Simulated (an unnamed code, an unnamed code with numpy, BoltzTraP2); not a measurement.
# Strain and the band edges of MgSnS2 (invented, alpha-NaFeO2 type), part 2 of 2

What does a small strain do to the gap and valleys of MgSnS2 (invented, alpha-NaFeO2 type)? The cell was relaxed beforehand at this level; its volume lies 8.9 % over that of the starting entry.

unnamed code; DFT PBEsol, scalar-relativistic, plane waves, PAW.

So far. Step 5 (Strained cell: uniform, -0.5 %): The pressure is 1.07 GPa.

## Step 8: Strained cell: along z, +0.5 %

A stretch along z gives the potentials and stresses for that axis.

The cell differs from the one that the last finished run ended in (a 6.807 → 6.841 Å, b 6.807 → 6.841 Å, c 6.810 → 6.841 Å).

Contents of input.yaml:

```yaml
crystal:
  lattice:
    - [1.9345851029, 1.11693323, 6.465545933]
    - [-1.9345851029, 1.11693323, 6.465545933]
    - [0.0, -2.2338664599, 6.465545933]
  atoms:
    - { symbol: Mg, position: [1.0, 0.0, 0.0] }
    - { symbol: Sn, position: [0.5, 0.5, 0.5] }
    - { symbol: S, position: [0.2602223733, 0.2602223733, 0.2602223733] }
    - { symbol: S, position: [0.7397776267, 0.7397776267, 0.7397776267] }
kpoints:
  mp_grid: { grid: [9, 9, 9] }
hamiltonian:
  xc: pbesol
scf:
  occupations: { method: gaussian, width: 0.01 }
  n_extra_bands: 7
output:
  forces: true
  stress: true
  eigenvalues: true
  eigenstates:
    kpoints:
      - [0.0, 0.5, 0.5]
      - [0.5, 0.0, 0.5]
      - [0.5, 0.5, 0.0]
      - [-0.228644499, 0.5, 0.228644499]
      - [-0.228644499, 0.228644499, 0.5]
      - [0.5, -0.228644499, 0.228644499]
      - [0.0, 0.0, 0.5]
      - [0.0, 0.5, 0.0]
      - [0.5, 0.0, 0.0]
      - [0.5, 0.5, 0.5]
  write_potential: true
  volumetric_format: npy
relax:
  adjacent_minimum: "off"
  f_tol: 0.002
  max_steps: 30
```

The run is started by

```sh
> dft run input.yaml --threads 2 --pin off --max-ram 5120MiB --backend cpu --events-out ev --progress --plain --runs-dir out
```

Numbers of over 12 decimals in the logs are rounded to 6 here.

The log of the run:

```text
[...]
Crystal: 4 atoms, lattice volume = 83.825 Å³
Basis set: ecut = 420 eV, 1665 PW (Γ), FFT grids on a1−a2, a2, −a2+a3, exchange–correlation on 54×96×54 points (8 copies of the dense FFT grid, shifted against one another)
Bands: 25, of which v1, the nominal top of the filled ones, is band 18 counted from 1 (17 counted from 0)
Symmetry: 12 space group operations
[...]
--- Relaxed structure (2 steps of the walk, 2 accepted, 0 SCFs on fresh bases) ---
  F+E_penalty+E_count = -9635.19685566 eV   max|allowed force component| = 1.260e-3 eV/Å
  atoms:
    - { symbol: Mg, position: [1.0, 0.0, -5.551115123125783e-17] }
    - { symbol: Sn, position: [0.5, 0.5, 0.500000] }
    - { symbol: S, position: [0.260197, 0.260197, 0.260197] }
    - { symbol: S, position: [0.739803, 0.739803, 0.739803] }
[key lines of the parts left out:]
SCF converged after 4 iterations
Free energy (F): -9635.196856 eV
Fermi energy:    8.824346 eV
P = ⅓ Tr σ = -0.3556 GPa (-3.556 kbar)
```

The job ended after 6.9 s (2 threads of Intel Xeon Platinum 8488C (Sapphire Rapids), shared host; peak memory 0.5 GiB; 13 s of CPU time).

From the run's Fermi level; bands 1 to 18 are filled. Levels at the listed points:

| k1 | k2 | k3 | band 16 (eV) | band 17 (eV) | band 18 (eV) | band 19 (eV) | band 20 (eV) | band 21 (eV) |
| --- | --- | --- | --- | --- | --- | --- | --- | --- |
| 0 | 0.5 | 0.5 | -3.634 | -2.743 | -2.676 | 0.22 | 2.001 | 2.15 |
| 0.5 | 0 | 0.5 | -3.634 | -2.743 | -2.676 | 0.22 | 2.001 | 2.15 |
| 0.5 | 0.5 | 0 | -3.634 | -2.743 | -2.676 | 0.22 | 2.001 | 2.15 |
| -0.2286 | 0.5 | 0.2286 | -3.733 | -3.428 | -2.339 | 0.4124 | 1.955 | 3.069 |
| -0.2286 | 0.2286 | 0.5 | -3.733 | -3.428 | -2.339 | 0.4124 | 1.955 | 3.069 |
| 0.5 | -0.2286 | 0.2286 | -3.733 | -3.428 | -2.339 | 0.4124 | 1.955 | 3.069 |
| 0 | 0 | 0.5 | -3.529 | -3.442 | -1.784 | 0.5365 | 2.101 | 2.904 |
| 0 | 0.5 | 0 | -3.529 | -3.442 | -1.784 | 0.5365 | 2.101 | 2.904 |
| 0.5 | 0 | 0 | -3.529 | -3.442 | -1.784 | 0.5365 | 2.101 | 2.904 |
| 0.5 | 0.5 | 0.5 | -2.374 | -2.374 | -0.169 | 0.6469 | 2.687 | 2.687 |

## Step 9: Strained cell: along z, -0.5 %

The opposite sign, so that central differences cancel the even orders.

The cell differs from the one that the last finished run ended in (a 6.841 → 6.780 Å, b 6.841 → 6.780 Å, c 6.841 → 6.780 Å, α 32.9 → 33.2°, β 32.9 → 33.2°, γ 32.9 → 33.2°).

input.yaml: that of step 8 with these lines changed.

```diff
@@ -2,5 +2,5 @@
   lattice:
-    - [1.9345851029, 1.11693323, 6.465545933]
-    - [-1.9345851029, 1.11693323, 6.465545933]
-    - [0.0, -2.2338664599, 6.465545933]
+    - [1.9345851029, 1.11693323, 6.4012121427]
+    - [-1.9345851029, 1.11693323, 6.4012121427]
+    - [0.0, -2.2338664599, 6.4012121427]
   atoms:
```

The log of the run:

```text
[...]
Crystal: 4 atoms, lattice volume = 82.991 Å³
Basis set: ecut = 420 eV, 1653 PW (Γ), FFT grids on a1−a2, a2, −a2+a3, exchange–correlation on 54×96×54 points (8 copies of the dense FFT grid, shifted against one another)
Bands: 25, of which v1, the nominal top of the filled ones, is band 18 counted from 1 (17 counted from 0)
Symmetry: 12 space group operations
[...]
--- Relaxed structure (2 steps of the walk, 2 accepted, 0 SCFs on fresh bases) ---
  F+E_penalty+E_count = -9635.19687360 eV   max|allowed force component| = 1.876e-3 eV/Å
  atoms:
    - { symbol: Mg, position: [1.0, 0.0, -5.551115123125783e-17] }
    - { symbol: Sn, position: [0.5, 0.5, 0.500000] }
    - { symbol: S, position: [0.2602223733, 0.2602223733, 0.2602223733] }
    - { symbol: S, position: [0.739778, 0.739778, 0.739778] }
[key lines of the parts left out:]
SCF converged after 3 iterations
Free energy (F): -9635.196874 eV
Fermi energy:    8.996883 eV
P = ⅓ Tr σ = 0.3587 GPa (3.587 kbar)
```

Wall time 6.5 s (2 threads); peak memory 0.52 GiB.

From the run's Fermi level; bands 1 to 18 are filled. Levels at the listed points:

| k1 | k2 | k3 | band 16 (eV) | band 17 (eV) | band 18 (eV) | band 19 (eV) | band 20 (eV) | band 21 (eV) |
| --- | --- | --- | --- | --- | --- | --- | --- | --- |
| 0 | 0.5 | 0.5 | -3.659 | -2.779 | -2.748 | 0.223 | 1.965 | 2.145 |
| 0.5 | 0 | 0.5 | -3.659 | -2.779 | -2.748 | 0.223 | 1.965 | 2.145 |
| 0.5 | 0.5 | 0 | -3.659 | -2.779 | -2.748 | 0.223 | 1.965 | 2.145 |
| -0.2286 | 0.5 | 0.2286 | -3.78 | -3.477 | -2.346 | 0.4093 | 1.99 | 3.038 |
| -0.2286 | 0.2286 | 0.5 | -3.78 | -3.477 | -2.346 | 0.4093 | 1.99 | 3.038 |
| 0.5 | -0.2286 | 0.2286 | -3.78 | -3.477 | -2.346 | 0.4093 | 1.99 | 3.038 |
| 0 | 0 | 0.5 | -3.631 | -3.544 | -1.797 | 0.4822 | 2.156 | 2.908 |
| 0 | 0.5 | 0 | -3.631 | -3.544 | -1.797 | 0.4822 | 2.156 | 2.908 |
| 0.5 | 0 | 0 | -3.631 | -3.544 | -1.797 | 0.4822 | 2.156 | 2.908 |
| 0.5 | 0.5 | 0.5 | -2.462 | -2.462 | -0.1707 | 0.5893 | 2.619 | 2.619 |

## Step 10: Deformation potentials

Levels of different cells share no zero. Differences between bands need none; single edges are taken against a deep semicore band.

This step: DFT PBEsol, scalar-relativistic, plane waves, PAW (unnamed code with numpy post-processing).

Numbers from this step:

```yaml
modulus_for_uniform_scaling_voigt: 69 GPa
conduction_volume_potential: 2.163 eV, from the deepest semicore band
valence_volume_potential: -1.601 eV, from the deepest semicore band
longitudinal_constants: 108.5, 108.5, 110.7 GPa, along x, y and z of the run's Cartesian frame, ions relaxed
effective_acoustic_potentials: 4.42, 2.12 eV, electrons and holes, as the scattering model takes them: the volume part, with a shear part where a uniaxial potential or b and d were obtained; below cubic symmetry the r.m.s. over the strain directions that were run, each counted once
bulk_modulus: 68.9 GPa
volume_deformation_potential_of_the_gap: 3.763 eV, dE_gap/dlnV
pressure_coefficient_of_the_gap: -58.6 meV/GPa
```

Central differences at +-0.005; hydro per unit volume strain; mean over a degenerate set; potential at the nuclei: smooth potential under a Gaussian of 0.2 Å, mean over atoms; neither reference gives absolute potentials. Deformation, by row:

| strain | band | point | kx (Å⁻¹) | ky (Å⁻¹) | kz (Å⁻¹) | dE/d(strain), from the electrostatic potential at the nuclei (eV) | the same from the deepest semicore band (eV) | lowest branch less the mean (eV) | highest branch less the mean (eV) |
| --- | --- | --- | --- | --- | --- | --- | --- | --- | --- |
| hydro | conduction | F | 0.812 | 0.469 | -0.326 | - | 2.163 | - | - |
| hydro | conduction | (0.23,0.5,0.77) | 0.441 | 0.763 | -0.488 | - | 2.236 | - | - |
| hydro | conduction | L | 0 | 0.938 | -0.163 | - | 1.939 | - | - |
| hydro | valence | T | 0 | 0 | -0.488 | - | -1.601 | - | - |
| xx | conduction | F | 0.812 | 0.469 | -0.326 | - | 6.402 | - | - |
| xx | conduction | F | 0 | -0.938 | -0.326 | - | 1.647 | - | - |
| xx | conduction | (0.23,0.5,0.77) | 0.441 | 0.763 | -0.488 | - | 5.011 | - | - |
| xx | conduction | (0.23,0.5,0.77) | 0.881 | 0 | -0.488 | - | 3.904 | - | - |
| xx | conduction | L | 0 | 0.938 | -0.163 | - | -2.899 | - | - |
| xx | conduction | L | 0.812 | -0.469 | -0.163 | - | 3.923 | - | - |
| xx | valence | T | 0 | 0 | -0.488 | - | -1.005 | - | - |
| zz | conduction | F | 0.812 | 0.469 | -0.326 | - | -3.301 | - | - |
| zz | conduction | (0.23,0.5,0.77) | 0.441 | 0.763 | -0.488 | - | -2.684 | - | - |
| zz | conduction | L | 0 | 0.938 | -0.163 | - | 2.436 | - | - |
| zz | valence | T | 0 | 0 | -0.488 | - | -2.826 | - | - |

One per cent more volume, by uniform scaling, moves the gap of 0.39 eV by +38 meV.

## Step 11: Summary of results

```yaml
modulus_for_uniform_scaling_voigt: 69 GPa
conduction_volume_potential: 2.163 eV, from the deepest semicore band
valence_volume_potential: -1.601 eV, from the deepest semicore band
longitudinal_constants: 108.5, 108.5, 110.7 GPa, along x, y and z of the run's Cartesian frame, ions relaxed
effective_acoustic_potentials: 4.42, 2.12 eV, electrons and holes, as the scattering model takes them: the volume part, with a shear part where a uniaxial potential or b and d were obtained; below cubic symmetry the r.m.s. over the strain directions that were run, each counted once
bulk_modulus: 68.9 GPa
volume_deformation_potential_of_the_gap: 3.763 eV, dE_gap/dlnV
pressure_coefficient_of_the_gap: -58.6 meV/GPa
```

What this shows: The gap changes by 3.76 eV per unit of uniform volume strain, and by -59 meV per GPa of hydrostatic pressure. Uniform shrinking of the cell narrows the gap. Differences between bands need no reference. Shifts of a single edge depend on the reference, and the one used here is not absolute. Spin–orbit coupling is left out, which can shift and split bands of the heavier elements. The structure was built on a prototype and is not known to exist; its stability against other structures was not tested. Below cubic symmetry pressure strains the axes unequally, so the pressure coefficient is built from the potentials along the axes and differs from −a/B.

[Launcher and loader lines and one remark on files are left out of these logs.]

[Logs are printed without paths, hosts, clocks, repeated set-up lines and the standing remarks that a program may print on its own settings, such as how far it seeks lower states.]

[Hosts, paths, dates, database ids (printed as entryN), source tags and the programs' standing remarks are cut or masked in the printed files.]
